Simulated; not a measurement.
# Electron–phonon scattering in Zn-Ag-Ag-Zn stack of (111) layers, part 3 of 4

The plan: relax Zn-Ag-Ag-Zn stack of (111) layers, check its phonons, and, if the lattice is stable, compute its Eliashberg function and ρ(T).

DFT PBEsol, scalar-relativistic, plane waves, PAW; PAW set soft_1.

So far. Step 5 (Phonons: q 2×2×1, k 6×6×1): Among the solved wavevectors the lowest mode, translations apart, is 12.9 cm⁻¹, so these are real on this k mesh. Step 6 (Phonons by linear response: q 3×3×1, k 9×9×1): Among the solved wavevectors the lowest mode, translations apart, is 26.2 cm⁻¹, so these are real on this k mesh.

## 7. Coupling and resistivity: q 3×3×1, k 9×9×1, scattering 18×18×1

Phonons, couplings and the Boltzmann equation in one run.

input.yaml reads:

```yaml
crystal:
  lattice:
    - [2.7291658354, -2.7242e-06, 0.0]
    - [-1.3645805585, 2.3635283067, 0.0]
    - [0.0, 0.0, 37.9681770654]
  atoms:
    - { symbol: Zn, position: [0.0, 0.0, 0.1430079887] }
    - { symbol: Ag, position: [0.3333333333, 0.6666666667, 0.2054453083] }
    - { symbol: Ag, position: [0.6666666667, 0.3333333333, 0.2708506689] }
    - { symbol: Zn, position: [0.0, 0.0, 0.3332879885] }
  periodic: [true, true, false]
kpoints:
  mp_grid: { grid: [9, 9, 1] }
hamiltonian:
  xc: pbesol
  pseudopotentials: { kind: paw, paw: { folder: soft_1 }, xc_functional: pbe }
scf:
  occupations: { method: methfessel_paxton, width: 0.2 }
output:
  eigenvalues: true
phonons:
  method: dfpt
  qmesh: [3, 3, 1]
  temperatures: { t_max: 1000, t_step: 50 }
  qpath:
    path:
      - [0.0, 0.0, 0.0]
      - [0.5, 0.0, 0.0]
      - [0.33333333, 0.33333333, 0.0]
      - [0.0, 0.0, 0.0]
    npoints: 10
  electrical_resistivity:
    mesh: [18, 18, 1]
    temperatures: [20.0, 50.0, 77.0, 100.0, 150.0, 200.0, 300.0, 400.0, 600.0, 800.0]
  superconductivity: { mesh: [18, 18, 1] }
```

On the command line:

```sh
$ dft run input.yaml --threads 4 --pin off --max-ram 12288MiB --backend cpu --events-out ev --progress --plain --runs-dir out
```

Numbers of over 12 decimals in the logs are rounded to 6 here.

Log:

```text
[...]
Crystal: 4 atoms, lattice volume = 244.912 Å³
Basis set: ecut = 420 eV, 4825 PW (Γ), exchange–correlation on 40×40×512 points (8 copies of the dense FFT grid, shifted against one another)
Bands: 38, of which v1, the nominal top of the filled ones, is band 31 counted from 1 (30 counted from 0)
Symmetry: 12 space group operations
k-points: 12 of 81 (irreducible under 6 space group operations, time reversal used)
[...]
SCF iter   1: F=—  HF=-21606.530282 eV  |F-HF|=—  |Δ(HF+E_count)|=         —  Δρ=3.66e-2  dr2=3.30e0  ethr=3.10e-3  ⟨swp⟩=17.2  Hψ=3758  notcnv=0
[...]
SCF iter  16: F=-21605.591995 eV  HF=-21605.591995 eV  |F-HF|=1.75e-10  |Δ(HF+E_count)|=  2.29e-10  S|Δr|=    0.00e0  Δρ=1.61e-8  dr2=1.39e-12  ethr=1.00e-12  ⟨swp⟩=8.8  Hψ=3049  notcnv=0
SCF 1 converged in 16 iterations: F = -21605.591995 eV  dr2 = 1.39e-12
[...]
k-points: 12 of 81
SCF iter   1: F=—  HF=-21606.530282 eV  |F-HF|=—  |Δ(HF+E_count)|=         —  Δρ=3.66e-2  dr2=3.30e0  ethr=3.10e-3  ⟨swp⟩=17.2  Hψ=3758  notcnv=0
[...]
SCF iter  16: F=-21605.591995 eV  HF=-21605.591995 eV  |F-HF|=1.75e-10  |Δ(HF+E_count)|=  4.00e-11  S|Δr|=    0.00e0  Δρ=1.60e-8  dr2=1.30e-12  ethr=1.00e-12  ⟨swp⟩=2.9  Hψ=1359  notcnv=0
SCF 2 converged in 16 iterations: F = -21605.591995 eV  dr2 = 1.30e-12
[...]
SCF converged after 16 iterations
[...]
Free energy (F): -21605.591995 eV
[...]
Internal energy: -21605.590582 eV  (E = F + TS)
E sigma→0 (E₀):  -21605.591642 eV
Entropy (-TS):   -0.001413 eV (-0.353 meV/atom)
Fermi energy:    -4.761518 eV
[...]
--- Band table (eV; the first three rows and the last of 12) ---
  k-point 0: bands = [... 27 lower, -8.2336, -8.2336, -7.8801, -7.8801, -7.1232, -5.7477, -1.3847 (-1.3848°), -0.5001 (-0.5050°), ... 3 higher]
  k-point 1: bands = [... 27 lower, -8.4610, -8.3072, -7.9949, -7.8926, -6.7110, -5.0161, -1.1445 (-1.1446°), -0.1559 (-0.1610°), ... 3 higher]
  k-point 2: bands = [... 27 lower, -8.6519, -8.3984, -7.9360, -7.6811, -5.7291, -3.4574, -0.3970 (-0.3970°), 0.8655 (0.8598°), ... 3 higher]
  k-point 11: bands = [... 27 lower, -8.1945, -2.5220, -2.5220, -2.3985, -2.3166, -2.3166, -2.0516, 0.5495, ... 3 higher]
  ° read free of the cell's end (the report's vacuum.weakly_bound_levels)
[...]
ASR residual: 1.562e-5 → 0.000e0 eV/Å²; symmetrization residual: 3.726e-7 eV/Å²
[...]
ASR residual per site (eV/Å²): 1.56e-5 1.03e-5 1.07e-5 1.56e-5
[...]
--- Phonons (arbitrary-q DFPT): 3 irreducible q on the 3×3×1 mesh ---
[...]
interpolated dispersion: 31 rows × 12 modes
[...]
--- Electrical resistivity: potentials and phonons of a 3×3×1 supercell ---
  scattering by harmonic phonons alone, with no dipole-dipole term; scattering by other electrons, impurities, surfaces and spin disorder is left out, and so is spin–orbit coupling
  the resistivity is that of a variational response, whose dependence on the energy is improved iteratively
  tensors lie in the sheet's plane, the Hall coefficient along its normal; that, the resistivity and the plasma energy are of the whole cell, vacuum included; the cell is 37.968 Å high
  at the Fermi level of each mesh (of a tensor half of its trace):
           mesh   spin    states/(eV spin)  plasma energy (eV)         λ      λ_tr    ħω_log (meV)
        18×18×1                     0.6072              4.5828    0.5137    0.3845           7.381
          9×9×1                     0.7667              4.3711    0.6763    0.5219           7.948
  resistivity on the deck's mesh, µΩ·cm:
     T (K)       trace/2  mesh converged            xx            yy            zz    lowest order   relaxation time
     20.00     2.2759e-1              no     2.2759e-1     2.2759e-1      0.0000e0       3.0678e-1         3.9896e-1
     50.00      2.1794e0              no      2.1794e0      2.1794e0      0.0000e0        2.3730e0          2.9841e0
     77.00      4.4140e0              no      4.4140e0      4.4140e0      0.0000e0        4.6380e0          5.8819e0
    100.00      6.3338e0              no      6.3338e0      6.3338e0      0.0000e0        6.6122e0          8.3501e0
    150.00      1.0491e1              no      1.0491e1      1.0491e1      0.0000e0        1.0972e1          1.3663e1
    200.00      1.4651e1              no      1.4651e1      1.4651e1      0.0000e0        1.5337e1          1.8953e1
    300.00      2.2899e1              no      2.2899e1      2.2899e1      0.0000e0        2.3940e1          2.9412e1
    400.00      3.1100e1              no      3.1100e1      3.1100e1      0.0000e0        3.2457e1          3.9768e1
    600.00      4.7604e1              no      4.7604e1      4.7604e1      0.0000e0        4.9480e1          6.0445e1
    800.00      6.3922e1              no      6.3922e1      6.3922e1      0.0000e0        6.6415e1          8.0736e1
  sheet resistance at 20 K: 0.5994 Ω
  mean free path at 20 K (of a tensor half of its trace): 1427 nm by what each carries, 1125 by the Fermi surface alone
  sheet resistance at 50 K: 5.740 Ω
[...]
Hall coefficient in a weak field at 50 K (along the normal): (none: it, or that of a finer mesh, parts from a neighbouring mesh's by over half of the finer one's) (as a tensor it moves by 73.6 % between the two finest meshes); by each state's relaxation time: 1.455e-10 m³/C; by a constant relaxation time: 7.301e-11 m³/C
  sheet resistance at 77 K: 11.63 Ω
[...]
sheet resistance at 100 K: 16.68 Ω
[...]
sheet resistance at 150 K: 27.63 Ω
[...]
sheet resistance at 200 K: 38.59 Ω
[...]
sheet resistance at 300 K: 60.31 Ω
[...]
sheet resistance at 400 K: 81.91 Ω
[...]
sheet resistance at 600 K: 125.4 Ω
[...]
sheet resistance at 800 K: 168.4 Ω
[...]
the resistivity times a path that all electrons share, by the Fermi surface of the deck's mesh alone (half of the trace): 2.561e-15 Ω·m²
  not converged in the mesh (λ; λ_tr; the resistivity at 20 K by 36.18 %; the resistivity at 50 K by 40.49 %; the resistivity at 77 K by 41.66 %; the resistivity at 100 K by 40.86 %; the resistivity at 150 K by 37.84 %; the resistivity at 200 K by 35.08 %; the resistivity at 300 K by 31.63 %; the resistivity at 400 K by 29.37 %; the resistivity at 600 K by 25.70 %; the resistivity at 800 K by 23.26 %): between neighb [...]
  vibrations of 9 cells: unjudged by the run; compare a larger repeat
  the changes of the potential over all sites missed a rigid shift's by 0.09 % (the site terms' by 0.03 %)
  at the force constants' own smearing the fine mesh and the k-points of their solves give squared frequencies that differ by 50.2 % of the larger at the most, at (0.3333, 0.3333, 0)
--- Superconductivity: potentials and phonons of a 3×3×1 supercell ---
           mesh         λ    ħω_log (meV)  μ* declared at (meV)
        18×18×1    0.5137           7.381               10.456
          9×9×1    0.6763           7.948               10.646
  λ by the species' shares of the modes' patterns: Zn 0.2993, Ag 0.2144
  with the Fermi level up to 28.0 meV (the hardest mode) off, states and modes as they are: density of states 0.6016 to 0.6107 /eV of one spin and cell, λ 0.5112 to 0.5145
  transition temperature on the deck's mesh (K), isotropic and anisotropic, restricted to the Fermi surface (FSR) and over the full bandwidth (FBW), and the last with the density of states resolved in a narrower window:
        μ*   McMillan   Allen–Dynes      iso. FSR      iso. FBW    aniso. FSR    aniso. FBW  narrow window
      0.08      1.509         1.552         1.352         1.344         1.446         1.442          1.442
      0.10      1.156         1.186         0.989         0.985         1.073         1.071          1.071
      0.12      0.852         0.871         0.695         0.696         0.770         0.771          0.770
      0.13      0.718         0.734         0.573         0.576         0.642         0.645          0.644
      0.14      0.597         0.610         0.467         0.471         0.530         0.534          0.533
      0.16      0.394         0.401         0.296         0.303         0.348         0.354          0.353
      0.20      0.131         0.134    none_found         0.103         0.125         0.132          0.131
  none_found: no transition down to 0.1 K
  isotope coefficients −∂ln Tc/∂ln M under μ* = 0.13, the force constants as they are, of the isotropic transitions restricted to the Fermi surface and over the full bandwidth: Zn 0.181 and 0.177, Ag 0.151 and 0.149
  gaps at the Fermi level over the full bandwidth under μ* = 0.1, 0.268 K: 0.105 to 0.251 meV
[...]
not converged in the mesh (λ, the transition temperature): between neighbouring meshes, the two finest first, λ moves by 31.65 % and the anisotropic transition temperature over the full bandwidth at μ* = 0.13 by 223.15 %; converged means that the two finest part by at most 2.00 % and 5.00 %
  vibrations of 9 cells: unjudged by the run; compare a larger repeat
[...]
```

It took 9.5 min on 4 threads of Arm Neoverse V1, shared host; peak memory 3 GiB; 37 min of CPU time.

Numbers from this step:

```
cell height                          : 37.97 Å
sheet resistance 300K                : 60.31 Ω/square, mean in the plane
resistivity at 300 K                 : 22.9 μΩ cm, mean of the axes, of the whole cell with its vacuum
coupling constant λ                  : 0.5137
density of states at the Fermi level : 0.6072 states/eV a spin and cell
log mean phonon energy ħω_log        : 7.381 meV
transport coupling constant λ_tr     : 0.3845, 0.3845, 0 (xx, yy, zz)
Drude plasma energy                  : 4.583, 4.583, 0 eV (xx, yy, zz), of the whole cell with its vacuum
second-moment phonon energy ħω₂      : 10.46 meV
```

Of the whole cell with its vacuum, so only the sheet resistance is a property of the layer; the means are those of the plane. Resistivity, by row:

| T (K) | ρ_xx (μΩ cm) | ρ_yy | ρ_zz | ρ by Ziman's lowest order, mean | ρ by relaxation times, mean | within 2 % of the coarser mesh |
| --- | --- | --- | --- | --- | --- | --- |
| 20 | 0.2276 | 0.2276 | - | 0.3068 | 0.399 | no |
| 50 | 2.179 | 2.179 | - | 2.373 | 2.984 | no |
| 77 | 4.414 | 4.414 | - | 4.638 | 5.882 | no |
| 100 | 6.334 | 6.334 | - | 6.612 | 8.35 | no |
| 150 | 10.49 | 10.49 | - | 10.97 | 13.66 | no |
| 200 | 14.65 | 14.65 | - | 15.34 | 18.95 | no |
| 300 | 22.9 | 22.9 | - | 23.94 | 29.41 | no |
| 400 | 31.1 | 31.1 | - | 32.46 | 39.77 | no |
| 600 | 47.6 | 47.6 | - | 49.48 | 60.45 | no |
| 800 | 63.92 | 63.92 | - | 66.42 | 80.74 | no |

The run reports squared frequencies that differ by up to 50 % between the solve mesh and the fine mesh. Some states were left unconverged by the eigensolver. By its own test the run is not converged in the mesh. λ = 0.514 and 60.3 Ω per square at 300 K. The run's own test puts 32 % between its two finest meshes on the component of the resistivity at 300 K that moves most, so it is not converged. By the run's own test λ moves by 32 % between its two finest scattering meshes.

## 8. Resistivity: scattering mesh 24×24×1

The next rung changes the scattering mesh, which samples the Fermi surface.

Edit input.yaml of step 7 so:

```diff
@@ -32,4 +32,4 @@
   electrical_resistivity:
-    mesh: [18, 18, 1]
+    mesh: [24, 24, 1]
     temperatures: [20.0, 50.0, 77.0, 100.0, 150.0, 200.0, 300.0, 400.0, 600.0, 800.0]
-  superconductivity: { mesh: [18, 18, 1] }
+  superconductivity: { mesh: [24, 24, 1] }
```

Log:

```text
[...]
Crystal: 4 atoms, lattice volume = 244.912 Å³
Basis set: ecut = 420 eV, 4825 PW (Γ), exchange–correlation on 40×40×512 points (8 copies of the dense FFT grid, shifted against one another)
Bands: 38, of which v1, the nominal top of the filled ones, is band 31 counted from 1 (30 counted from 0)
Symmetry: 12 space group operations
[...]
0.14      0.598         0.611         0.477         0.481         0.546         0.551          0.549
      0.16      0.390         0.397         0.300         0.306         0.357         0.362          0.361
      0.20      0.126         0.128    none_found    none_found         0.126         0.131          0.130
  none_found: no transition down to 0.1 K
[...]
vibrations of 9 cells: unjudged by the run; compare a larger repeat
[...]
[key lines of the parts left out:]
SCF converged after 16 iterations
Free energy (F): -21605.591995 eV
Fermi energy:    -4.761518 eV
```

The job ended after 9.7 min (4 threads; peak memory 3 GiB; 37 min of CPU time).

Numbers from this step:

| Property | Result |
| --- | --- |
| sheet resistance 300K | 59.07 Ω/square, mean in the plane |
| resistivity at 300 K | 22.43 μΩ cm, mean of the axes, of the whole cell with its vacuum |
| coupling constant λ | 0.5079 |
| density of states at the Fermi level | 0.6146 states/eV a spin and cell |
| log mean phonon energy ħω_log | 7.845 meV |
| transport coupling constant λ_tr | 0.401, 0.401, 0 (xx, yy, zz) |
| Drude plasma energy | 4.626, 4.626, 0 eV (xx, yy, zz), of the whole cell with its vacuum |
| second-moment phonon energy ħω₂ | 10.69 meV |

Of the whole cell with its vacuum, so only the sheet resistance is a property of the layer; the means are those of the plane. Resistivity, by row:

| T (K) | ρ_xx (μΩ cm) | ρ_yy | ρ_zz | ρ by Ziman's lowest order, mean | ρ by relaxation times, mean | within 2 % of the coarser mesh |
| --- | --- | --- | --- | --- | --- | --- |
| 20 | 0.225 | 0.225 | - | 0.301 | 0.3465 | no |
| 50 | 2.208 | 2.208 | - | 2.402 | 2.811 | no |
| 77 | 4.475 | 4.475 | - | 4.679 | 5.598 | no |
| 100 | 6.385 | 6.385 | - | 6.606 | 7.939 | no |
| 150 | 10.43 | 10.43 | - | 10.74 | 12.89 | no |
| 200 | 14.44 | 14.44 | - | 14.87 | 17.78 | no |
| 300 | 22.43 | 22.43 | - | 23.1 | 27.5 | no |
| 400 | 30.39 | 30.39 | - | 31.35 | 37.18 | no |
| 600 | 46.35 | 46.35 | - | 48.07 | 56.6 | no |
| 800 | 62.11 | 62.11 | - | 64.74 | 75.81 | no |

The run reports squared frequencies that differ by up to 50 % between the solve mesh and the fine mesh. Some states were left unconverged by the eigensolver. By its own test the run is not converged in the mesh. λ = 0.508 and 59.1 Ω per square at 300 K, against 0.514 and 60.3 in the run with q 3×3×1, k 9×9×1, scattering 18×18×1 (-1.1 % and -2.1 %). The run's own test puts 11 % between its two finest meshes on the component of the resistivity at 300 K that moves most, more than that change. By the run's own test λ moves by 13 % between its two finest scattering meshes.

(Continued in part 4 of 4.)

[Logs are printed without paths, hosts, clocks, repeated set-up lines and the standing remarks that a program may print on its own settings, such as how far it seeks lower states.]

[Hosts, paths, dates, database ids (printed as entryN), source tags and the programs' standing remarks are cut or masked in the printed files.]
